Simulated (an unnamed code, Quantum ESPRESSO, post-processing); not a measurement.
# honeycomb AsSb, 1 layer in a field-effect set-up, part 7 of 8

Aim: where the induced charge goes and how the bands change when honeycomb AsSb, 1 layer is doped by a gate.

Quantum ESPRESSO 7.5; plane-wave DFT, PBE, GBRV ultrasoft pseudopotentials; geometry by the unnamed code with PAW datasets.

So far. Step 19 (Band structure: charge -0.129 e against a gate): Along this path the valence top lies at Γ and the conduction bottom between Γ and M.

**20. Induced charge**

Planar mean against z:

z (Å), planar mean (e/Å³) and a bar from the least value:
```
        5    0.00000 ###
        6    0.00000 ###
        7   -0.00005 ###
        8    0.00038 #####
        9    0.00391 ########################
       10    0.00503 ##############################
       11    0.00064 ######
       12    0.00081 #######
       13   -0.00057 
       14    0.00011 ####
       15    0.00004 ###
       16    0.00001 ###
       17    0.00000 ###
       18    0.00000 ###
```

The running integral, electrons below z by z:

```
z (Å)  running integral, electrons below z (e/Å²)
  5.5                                     -6.0e-7
  6.0                                     -2.1e-6
  6.5                                     -7.4e-6
  7.0                                     -2.5e-5
  7.5                                     -6.8e-5
  8.0                                     -7.0e-6
  8.5                                      5.5e-4
  9.0                                     0.00205
  9.5                                     0.00469
 10.0                                     0.00759
 10.5                                     0.00895
 11.0                                     0.00940
 11.5                                     0.00988
 12.0                                      0.0105
 12.5                                      0.0104
 13.0                                     0.00999
 13.5                                     0.00985
 14.0                                     0.00988
 14.5                                     0.00993
 15.0                                     0.00996
 15.5                                     0.00997
 16.0                                     0.00997
 16.5                                     0.00998
 17.0                                     0.00998
 17.5                                     0.00998
 18.0                                     0.00998
 18.5                                     0.00998
 19.0                                     0.00998
 19.5                                     0.00998
 20.0                                     0.00998
 20.5                                     0.00998
 21.0                                     0.00998
 21.5                                     0.00998
 22.0                                     0.00998
 22.5                                     0.00998
 23.0                                     0.00998
```

**21. Projections on atomic orbitals**

projwfc.x splits the states by atom and orbital; the spilling says how much the atomic basis misses.

The input, pdos.in:

```
&projwfc
  prefix = 'g3'
  outdir = './out'
  filpdos = 'pdos'
  Emin = -3.869
  Emax = 2.131
  DeltaE = 0.04
  ngauss = 0
  degauss = 0.005
/
```

On the command line:

```bash
$ OMP_NUM_THREADS=1 mpirun -n 4 projwfc.x -in pdos.in > pdos.out
```

The program printed:

```text
[banner, memory and clock lines left out]
Program PROJWFC v.7.5 starts

          URL

     ./out/g3.save/

     IMPORTANT: XC functional enforced from input :
     Exchange-correlation= PBE
                           (   1   4   3   4   0   0   0)
     Any further DFT definition will be discarded
     Please, verify this is what you really want

     Adding charged plate to compensate the charge of the system - add_gatefield
     see PRB 89, 245406 (2014), works only for 2D systems perpendicular to z
                                i.e. 3rd lattice vector is (0,0,c)

        prefactor of the potential in [Ha a.u.]:    -0.017552
               position of the gate within cell:     0.24660
         ion-gate + gate-gate contribution to the total energy:    -5.591164
                         gate-gate contribution:     0.016773

        Adding potential to prevent charge spilling into region of the gate
        Potential is linearly increased and decreased within the first/last eopreg of block_size
        block_size =  0.17007 in units of unit cell length
        block_height =  2.00000 in Ry

     negative rho (up, down):  4.247E-04 0.000E+00

     Adding external electric field

     Computed dipole along edir(3) :
        Dipole               -0.9775 Ry au,         -2.4845 Debye
        Dipole field         -0.0060 Ry au,

        Potential amp.        0.5267 Ry
        Total length         44.0019 bohr

     Gaussian broadening (read from input): ngauss,degauss=   0    0.005000

     Calling projwave ....
     one sub-group per band group will be used

     linear algebra parallelized on   4 procs

  Problem Sizes
  natomwfc =           13
  nx       =            7
  nbnd     =           16
  nkstot   =           19
  npwx     =         2210
  nkb      =           36

     Atomic states used for projection
     (read from pseudopotential files):

     state #   1: atom   1 (Sb ), wfc  1 (l=2 m= 1)
     state #   2: atom   1 (Sb ), wfc  1 (l=2 m= 2)
     state #   3: atom   1 (Sb ), wfc  1 (l=2 m= 3)
     state #   4: atom   1 (Sb ), wfc  1 (l=2 m= 4)
     state #   5: atom   1 (Sb ), wfc  1 (l=2 m= 5)
     state #   6: atom   1 (Sb ), wfc  2 (l=0 m= 1)
     state #   7: atom   1 (Sb ), wfc  3 (l=1 m= 1)
     state #   8: atom   1 (Sb ), wfc  3 (l=1 m= 2)
     state #   9: atom   1 (Sb ), wfc  3 (l=1 m= 3)
     state #  10: atom   2 (As ), wfc  1 (l=0 m= 1)
     state #  11: atom   2 (As ), wfc  2 (l=1 m= 1)
     state #  12: atom   2 (As ), wfc  2 (l=1 m= 2)
     state #  13: atom   2 (As ), wfc  2 (l=1 m= 3)

[... projections of each state ...]
Lowdin Charges:

     Atom #   1: total charge =  14.8354, s =  1.7807,
     Atom #   1: total charge =  14.8354, p =  3.0573, pz=  1.2033, px=  0.9270, py=  0.9270,
     Atom #   1: total charge =  14.8354, d =  9.9974, dz2=  1.9998, dxz=  1.9993, dyz=  1.9993, dx2-y2=  1.9995, dxy=  1.9995,
     Atom #   2: total charge =   5.1813, s =  1.8682,
     Atom #   2: total charge =   5.1813, p =  3.3131, pz=  1.2007, px=  1.0562, py=  1.0562,
     Atom #   2: total charge =   5.1813, d =  0.0000, dz2=  0.0000, dxz=  0.0000, dyz=  0.0000, dx2-y2=  0.0000, dxy=  0.0000,
     Spilling Parameter:   0.0056
```

Read from the output:

```
spilling of the projection : 0.0056
```

The density of states has structure finer than the step of the table below, so its rows give means over 0.2 eV, whole bins alone (the curve runs from -3.00 to 2.56 eV). Peaks (eV: height): -2.08: 5.58, 0.28: 3.48, 0.68: 4.47, 1.36: 2.48, 1.60: 3.06, 1.84: 4.39, 2.28: 6.53.

Gaussian width 0.005 Ry; cut where the computed bands begin to run out. Table of density of states by energy, zero at the Fermi level; means over each step:

```
energy (eV)  density of states (states/eV a cell)
       -2.8                                  1.59
       -2.6                                  2.01
       -2.4                                  1.66
       -2.2                                  2.82
       -2.0                                  2.56
       -1.8                                 0.113
       -1.6                                 0.368
       -1.4                                0.0796
       -1.2                                2.4e-5
       -1.0                                     0
       -0.8                                     0
       -0.6                                     0
       -0.4                                1.5e-4
       -0.2                                 0.270
        0.0                                 0.858
        0.2                                  1.77
        0.4                                  1.67
        0.6                                  2.95
        0.8                                  1.99
        1.0                                 0.202
        1.2                                 0.675
        1.4                                  1.97
        1.6                                  2.38
        1.8                                  3.05
        2.0                                  1.81
        2.2                                  3.71
        2.4                                  2.55
```

Projected DOS an atom over height of the atomic layer and energy from the Fermi level. Columns are the atomic layers from the bottom up.

Values in states/eV, 22 rows by 2 columns, each cell a mean:
```
1.45 1.20
1.77 1.48
1.19 0.95
1.27 0.92
1.05 0.73
0.27 0.29
0.19 0.24
1.33 1.54
0.74 0.86
0.67 0.74
0.26 0.27
0.00 0.00
0.00 0.00
0.00 0.00
0.00 0.00
0.02 0.04
0.13 0.23
0.14 0.17
1.56 1.89
0.88 0.85
0.94 0.99
1.01 0.93
```
Columns: height of the atomic layer (Å) from 11.0 to 12.5; rows upwards: energy from the Fermi level (eV) from -3.00 to 2.56.

The atomic orbitals miss 0.6 % of the occupied states; for empty states the projections can miss much more.

On so few k points the sharp peaks and dips of the DOS are largely sampling.

(Part 7 of 8 ends here.)

[Logs are printed without paths, hosts, clocks, repeated set-up lines and the standing remarks that a program may print on its own settings, such as how far it seeks lower states.]

[Hosts, paths, dates, database ids (printed as entryN), source tags and the programs' standing remarks are cut or masked in the printed files.]

[Maps of the electrostatic potential energy from the unnamed code leave out the sawtooth potential of an applied field or a dipole correction, so their vacuum need not be flat; planar profiles and work functions include it.]
